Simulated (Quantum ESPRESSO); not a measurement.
# KScSe2 (invented, CuAu-ordered zincblende type): band edges, effective masses and transport, part 3 of 5

How do electrons and holes move in KScSe2 (invented, CuAu-ordered zincblende type)? Find the band edges, their curvature and the transport coefficients against doping.

Quantum ESPRESSO 7.5; DFT PBE, scalar-relativistic, plane waves, SG15 norm-conserving pseudopotentials.

So far, gap on the ground-state mesh (eV): step 2 (a first look on a coarse mesh) 1.46; step 3 (relaxing the structure) 2.28. The relaxed cell has a = 4.313, c = 7.647 Å (conventional setting).

## 4. Ground state

The self-consistent density of the unstrained cell, on which its band runs build.

scf.in

```
&control
   calculation = 'scf'
   prefix = 'x'
   outdir = './tmp'
   pseudo_dir = './pseudo'
   tprnfor = .true.
   tstress = .true.
/
&system
   ibrav = 0
   nat = 4
   ntyp = 3
   ecutwfc = 60.0
   occupations = 'fixed'
   nbnd = 18
/
&electrons
   conv_thr = 1.0d-12
   mixing_beta = 0.7
   electron_maxstep = 100
/
ATOMIC_SPECIES
 K      39.0983  K.upf
 Sc     44.9559  Sc.upf
 Se     78.9710  Se.upf
CELL_PARAMETERS angstrom
     4.312750582    0.000000000    0.000000000
     0.000000000    4.312750582    0.000000000
     0.000000000    0.000000000    7.646644266
ATOMIC_POSITIONS crystal
 K      0.000000000   0.000000000   0.000000000
 Sc     0.500000000   0.500000000   0.500000000
 Se     0.000000000   0.500000000   0.311434223
 Se     0.500000000   0.000000000   0.688565777
K_POINTS automatic
 6 6 4 0 0 0
```

Started as:

```
$ OMP_NUM_THREADS=1 mpirun -n 4 pw.x -nk 4 -in scf.in > scf.out
```

Output:

```text
[banner, memory and clock lines left out]
Program PWSCF v.7.5

     Message from routine setup:
     using ibrav=0 with symmetry is DISCOURAGED, use correct ibrav instead

     G-vector sticks info

     bravais-lattice index     =            0
     lattice parameter (alat)  =       8.1499  a.u.
     unit-cell volume          =     959.7899 (a.u.)^3
     number of atoms/cell      =            4
     number of atomic types    =            3
     number of electrons       =        32.00
     number of Kohn-Sham states=           18
     kinetic-energy cutoff     =      60.0000  Ry
     charge density cutoff     =     240.0000  Ry
     scf convergence threshold =      1.0E-12
     mixing beta               =       0.7000
     number of iterations used =            8  plain     mixing
     Exchange-correlation= PBE
                           (   1   4   3   4   0   0   0)

     celldm(1)=   8.149917  celldm(2)=   0.000000  celldm(3)=   0.000000
     celldm(4)=   0.000000  celldm(5)=   0.000000  celldm(6)=   0.000000

     crystal axes: (cart. coord. in units of alat)
               a(1) = (   1.000000   0.000000   0.000000 )
               a(2) = (   0.000000   1.000000   0.000000 )
               a(3) = (   0.000000   0.000000   1.773032 )

     reciprocal axes: (cart. coord. in units 2 pi/alat)
               b(1) = (  1.000000  0.000000  0.000000 )
               b(2) = (  0.000000  1.000000  0.000000 )
               b(3) = (  0.000000  0.000000  0.564006 )

     PseudoPot. # 1 for K  read from file:
     ./pseudo/K.upf
     Pseudo is Norm-conserving, Zval =  9.0
     Using radial grid of  602 points,  6 beta functions with:
                l(1) =   0
                l(2) =   0
                l(3) =   1
                l(4) =   1
                l(5) =   2
                l(6) =   2

     PseudoPot. # 2 for Sc read from file:
     ./pseudo/Sc.upf
     Pseudo is Norm-conserving, Zval = 11.0
     Using radial grid of  602 points,  6 beta functions with:
                l(1) =   0
                l(2) =   0
                l(3) =   1
                l(4) =   1
                l(5) =   2
                l(6) =   2

     PseudoPot. # 3 for Se read from file:
     ./pseudo/Se.upf
     Pseudo is Norm-conserving, Zval =  6.0
     Using radial grid of  602 points,  6 beta functions with:
                l(1) =   0
                l(2) =   0
                l(3) =   1
                l(4) =   1
                l(5) =   2
                l(6) =   2

     atomic species   valence    mass     pseudopotential
     K                 9.00    39.09830     K ( 1.00)
     Sc               11.00    44.95590     Sc( 1.00)
     Se                6.00    78.97100     Se( 1.00)

      8 Sym. Ops. (no inversion) found

   Cartesian axes

     site n.     atom                  positions (alat units)
         1        K      tau(   1) = (   0.0000000   0.0000000   0.0000000  )
         2        Sc     tau(   2) = (   0.5000000   0.5000000   0.8865159  )
         3        Se     tau(   3) = (   0.0000000   0.5000000   0.5521828  )
         4        Se     tau(   4) = (   0.5000000   0.0000000   1.2208491  )

     number of k points=    30
                       cart. coord. in units 2pi/alat
        k(    1) = (   0.0000000   0.0000000   0.0000000), wk =   0.0138889
        k(    2) = (   0.0000000   0.0000000   0.1410014), wk =   0.0277778
        k(    3) = (   0.0000000   0.0000000  -0.2820028), wk =   0.0138889
        k(    4) = (   0.0000000   0.1666667   0.0000000), wk =   0.0555556
        k(    5) = (   0.0000000   0.1666667   0.1410014), wk =   0.1111111
        k(    6) = (   0.0000000   0.1666667  -0.2820028), wk =   0.0555556
        k(    7) = (   0.0000000   0.3333333   0.0000000), wk =   0.0555556
        k(    8) = (   0.0000000   0.3333333   0.1410014), wk =   0.1111111
        k(    9) = (   0.0000000   0.3333333  -0.2820028), wk =   0.0555556
        k(   10) = (   0.0000000  -0.5000000   0.0000000), wk =   0.0277778
        k(   11) = (   0.0000000  -0.5000000   0.1410014), wk =   0.0555556
        k(   12) = (   0.0000000  -0.5000000  -0.2820028), wk =   0.0277778
        k(   13) = (   0.1666667   0.1666667   0.0000000), wk =   0.0555556
        k(   14) = (   0.1666667   0.1666667   0.1410014), wk =   0.1111111
        k(   15) = (   0.1666667   0.1666667  -0.2820028), wk =   0.0555556
        k(   16) = (   0.1666667   0.3333333   0.0000000), wk =   0.1111111
[...]
k(   23) = (   0.3333333   0.3333333   0.1410014), wk =   0.1111111
        k(   24) = (   0.3333333   0.3333333  -0.2820028), wk =   0.0555556
        k(   25) = (   0.3333333  -0.5000000   0.0000000), wk =   0.0555556
        k(   26) = (   0.3333333  -0.5000000   0.1410014), wk =   0.1111111
        k(   27) = (   0.3333333  -0.5000000  -0.2820028), wk =   0.0555556
        k(   28) = (  -0.5000000  -0.5000000   0.0000000), wk =   0.0138889
        k(   29) = (  -0.5000000  -0.5000000   0.1410014), wk =   0.0277778
        k(   30) = (  -0.5000000  -0.5000000  -0.2820028), wk =   0.0138889

     Dense  grid:    60191 G-vectors     FFT dimensions: (  45,  45,  72)

     Initial potential from superposition of free atoms

     starting charge      31.5525, renormalised to      32.0000
     Starting wfcs are random

     per-process dynamical memory:    61.2 Mb

     Self-consistent Calculation

     iteration #  1     ecut=    60.00 Ry     beta= 0.70
     Davidson diagonalization with overlap
     ethr =  1.00E-02,  avg # of iterations = 10.2

     total energy              =    -186.65398767 Ry
     estimated scf accuracy    <       0.46110450 Ry

     iteration #  2     ecut=    60.00 Ry     beta= 0.70
     Davidson diagonalization with overlap
     ethr =  1.44E-03,  avg # of iterations =  8.2

     total energy              =    -186.03470825 Ry
     estimated scf accuracy    <       5.36153180 Ry

     iteration #  3     ecut=    60.00 Ry     beta= 0.70
     Davidson diagonalization with overlap
     ethr =  1.44E-03,  avg # of iterations =  4.8

     total energy              =    -186.94319635 Ry
     estimated scf accuracy    <       0.10453711 Ry

     iteration #  4     ecut=    60.00 Ry     beta= 0.70
     Davidson diagonalization with overlap
     ethr =  3.27E-04,  avg # of iterations =  2.1

     total energy              =    -186.94759766 Ry
     estimated scf accuracy    <       0.03940361 Ry

     iteration #  5     ecut=    60.00 Ry     beta= 0.70
     Davidson diagonalization with overlap
     ethr =  1.23E-04,  avg # of iterations =  1.5

     total energy              =    -186.94265764 Ry
[...]
total energy              =    -186.94457187 Ry
     estimated scf accuracy    <       0.00004289 Ry

     iteration #  8     ecut=    60.00 Ry     beta= 0.70
     Davidson diagonalization with overlap
     c_bands:  1 eigenvalues not converged
     c_bands:  1 eigenvalues not converged
     ethr =  1.34E-07,  avg # of iterations =  8.8

     total energy              =    -186.94458199 Ry
     estimated scf accuracy    <       0.00012475 Ry

     iteration #  9     ecut=    60.00 Ry     beta= 0.70
     Davidson diagonalization with overlap
     ethr =  1.34E-07,  avg # of iterations =  6.5

     total energy              =    -186.94459683 Ry
     estimated scf accuracy    <       0.00000252 Ry

     iteration # 10     ecut=    60.00 Ry     beta= 0.70
     Davidson diagonalization with overlap
     ethr =  7.88E-09,  avg # of iterations =  4.8

     total energy              =    -186.94459776 Ry
     estimated scf accuracy    <       0.00000002 Ry

     iteration # 11     ecut=    60.00 Ry     beta= 0.70
     Davidson diagonalization with overlap
     ethr =  5.55E-11,  avg # of iterations =  6.9

     total energy              =    -186.94459781 Ry
     estimated scf accuracy    <       0.00000004 Ry

     iteration # 12     ecut=    60.00 Ry     beta= 0.70
     Davidson diagonalization with overlap
     ethr =  5.55E-11,  avg # of iterations =  5.0

     total energy              =    -186.94459782 Ry
     estimated scf accuracy    <          2.8E-11 Ry

     iteration # 13     ecut=    60.00 Ry     beta= 0.70
     Davidson diagonalization with overlap
     ethr =  1.00E-13,  avg # of iterations =  7.7

     total energy              =    -186.94459782 Ry
     estimated scf accuracy    <          2.1E-10 Ry

     iteration # 14     ecut=    60.00 Ry     beta= 0.70
     Davidson diagonalization with overlap
     ethr =  1.00E-13,  avg # of iterations =  6.2

     End of self-consistent calculation

          k = 0.0000 0.0000 0.0000 (  7535 PWs)   bands (ev):

   -46.2650 -26.6663 -24.9315 -24.8250 -24.8250 -10.2020 -10.1822 -10.1822
    -8.4706  -7.9884   0.6814   1.4573   1.4573   1.5391   2.7074   2.7074
     5.4152   5.5368

          k = 0.0000 0.0000 0.1410 (  7484 PWs)   bands (ev):

   -46.2650 -26.6663 -24.9315 -24.8250 -24.8250 -10.2086 -10.1822 -10.1822
    -8.4109  -8.0439   0.7758   1.3890   1.4596   1.4596   2.7003   2.7003
     5.3607   5.6010

          k = 0.0000 0.0000-0.2820 (  7516 PWs)   bands (ev):

   -46.2650 -26.6663 -24.9315 -24.8250 -24.8250 -10.2152 -10.1822 -10.1822
    -8.3223  -8.1285   0.9596   1.1530   1.4619   1.4619   2.6933   2.6933
     5.3272   5.6014

          k = 0.0000 0.1667 0.0000 (  7502 PWs)   bands (ev):

   -46.2648 -26.6652 -24.9308 -24.8298 -24.8247 -10.2237 -10.1803 -10.1799
    -8.4071  -7.9901   0.7869   1.2093   1.4853   1.5789   2.3473   2.6941
     5.4168   5.6655

          k = 0.0000 0.1667 0.1410 (  7520 PWs)   bands (ev):

   -46.2648 -26.6652 -24.9308 -24.8298 -24.8247 -10.2255 -10.1830 -10.1803
    -8.3565  -8.0376   0.8457   1.1943   1.4758   1.4867   2.3866   2.6881
     5.3848   5.6677

          k = 0.0000 0.1667-0.2820 (  7528 PWs)   bands (ev):

   -46.2648 -26.6652 -24.9308 -24.8298 -24.8247 -10.2276 -10.1857 -10.1803
    -8.2819  -8.1091   0.9362   1.1495   1.3785   1.4882   2.4181   2.6820
     5.3597   5.6699

          k = 0.0000 0.3333 0.0000 (  7510 PWs)   bands (ev):

   -46.2645 -26.6629 -24.9293 -24.8395 -24.8243 -10.2803 -10.1764 -10.1602
    -8.2588  -8.0136   0.6494   1.2067   1.4421   1.5427   1.9716   2.6662
     5.3573   5.8509

          k = 0.0000 0.3333 0.1410 (  7528 PWs)   bands (ev):

   -46.2645 -26.6629 -24.9293 -24.8395 -24.8243 -10.2802 -10.1764 -10.1619
    -8.2317  -8.0395   0.6423   1.1728   1.4012   1.5424   2.0838   2.6616
     5.3579   5.8608

          k = 0.0000 0.3333-0.2820 (  7528 PWs)   bands (ev):

[...]
5.3570   5.8708

          k = 0.0000-0.5000 0.0000 (  7508 PWs)   bands (ev):

[...]
5.4233   6.0051

          k = 0.0000-0.5000 0.1410 (  7546 PWs)   bands (ev):

[...]
5.4312   6.0230

          k = 0.0000-0.5000-0.2820 (  7512 PWs)   bands (ev):

[...]
5.4386   6.0475

          k = 0.1667 0.1667 0.0000 (  7532 PWs)   bands (ev):

[...]
5.3624   5.7064

          k = 0.1667 0.1667 0.1410 (  7520 PWs)   bands (ev):

[...]
5.3579   5.7128

          k = 0.1667 0.1667-0.2820 (  7500 PWs)   bands (ev):

[...]
5.3510   5.7271

          k = 0.1667 0.3333 0.0000 (  7554 PWs)   bands (ev):

[...]
5.2921   5.7330

          k = 0.1667 0.3333 0.1410 (  7534 PWs)   bands (ev):

[...]
k = 0.1667 0.3333-0.2820 (  7522 PWs)   bands (ev):

[...]
k = 0.1667-0.5000 0.0000 (  7538 PWs)   bands (ev):

[...]
k = 0.1667-0.5000 0.1410 (  7562 PWs)   bands (ev):

[...]
k = 0.1667-0.5000-0.2820 (  7552 PWs)   bands (ev):

[...]
k = 0.3333 0.3333 0.0000 (  7540 PWs)   bands (ev):

[...]
k = 0.3333 0.3333 0.1410 (  7542 PWs)   bands (ev):

[...]
5.1135   5.3239

          k = 0.3333 0.3333-0.2820 (  7582 PWs)   bands (ev):

[...]
5.1355   5.3128

          k = 0.3333-0.5000 0.0000 (  7524 PWs)   bands (ev):

[...]
5.1046   5.1670

          k = 0.3333-0.5000 0.1410 (  7552 PWs)   bands (ev):

[...]
5.1059   5.1746

          k = 0.3333-0.5000-0.2820 (  7564 PWs)   bands (ev):

   -46.2639 -26.6585 -24.9264 -24.8436 -24.8385 -10.2972 -10.2668 -10.1097
    -8.0254  -8.0059   0.5187   1.1781   1.2517   1.8202   1.9181   2.3096
     5.1076   5.1808

          k =-0.5000-0.5000 0.0000 (  7532 PWs)   bands (ev):

   -46.2638 -26.6573 -24.9256 -24.8433 -24.8433 -10.2939 -10.2939 -10.0986
    -7.9851  -7.9851   0.4026   0.9648   1.3280   1.9825   1.9825   2.4775
     4.9865   4.9865

          k =-0.5000-0.5000 0.1410 (  7520 PWs)   bands (ev):

   -46.2638 -26.6573 -24.9256 -24.8433 -24.8433 -10.2939 -10.2939 -10.0988
    -7.9853  -7.9853   0.4350   1.0361   1.2812   1.9850   1.9850   2.3402
     4.9856   4.9856

          k =-0.5000-0.5000-0.2820 (  7568 PWs)   bands (ev):

   -46.2638 -26.6573 -24.9256 -24.8433 -24.8433 -10.2938 -10.2938 -10.0989
    -7.9855  -7.9855   0.4712   1.1220   1.2308   1.9876   1.9876   2.1921
     4.9847   4.9847

     highest occupied, lowest unoccupied level (ev):     2.7074    4.9847

!    total energy              =    -186.94459782 Ry
     estimated scf accuracy    <          3.1E-13 Ry

     The total energy is the sum of the following terms:
     one-electron contribution =    -101.35351932 Ry
     hartree contribution      =      55.84564321 Ry
     xc contribution           =     -28.89655052 Ry
     ewald contribution        =    -112.54017119 Ry

     convergence has been achieved in  14 iterations

     Forces acting on atoms (cartesian axes, Ry/au):

     atom    1 type  1   force =     0.00000000    0.00000000    0.00000000
     atom    2 type  2   force =     0.00000000    0.00000000    0.00000000
     atom    3 type  3   force =     0.00000000    0.00000000   -0.00000109
     atom    4 type  3   force =     0.00000000    0.00000000    0.00000109

     Total force =     0.000002     Total SCF correction =     0.000000
     SCF correction compared to forces is large: reduce conv_thr to get better values

     Computing stress (Cartesian axis) and pressure

          total   stress  (Ry/bohr**3)                   (kbar)     P=        0.01
   0.00000006  -0.00000000   0.00000000            0.01       -0.00        0.00
  -0.00000000   0.00000006   0.00000000           -0.00        0.01        0.00
   0.00000000   0.00000000   0.00000012            0.00        0.00        0.02

     XML data file, charge density, pseudopotentials, collected wavefunctions
```

It took 31 s on 4 MPI ranks of Arm Neoverse V2, shared host; peak memory 0.12 GiB.

At this level the gap is 2.28 eV on the k-mesh of the self-consistent run, which can miss the band edges.

(Continued in part 4 of 5.)

[Launcher and loader lines and one remark on files are left out of these logs.]

[Logs are printed without paths, hosts, clocks, repeated set-up lines and the standing remarks that a program may print on its own settings, such as how far it seeks lower states.]

[Hosts, paths, dates, database ids (printed as entryN), source tags and the programs' standing remarks are cut or masked in the printed files.]
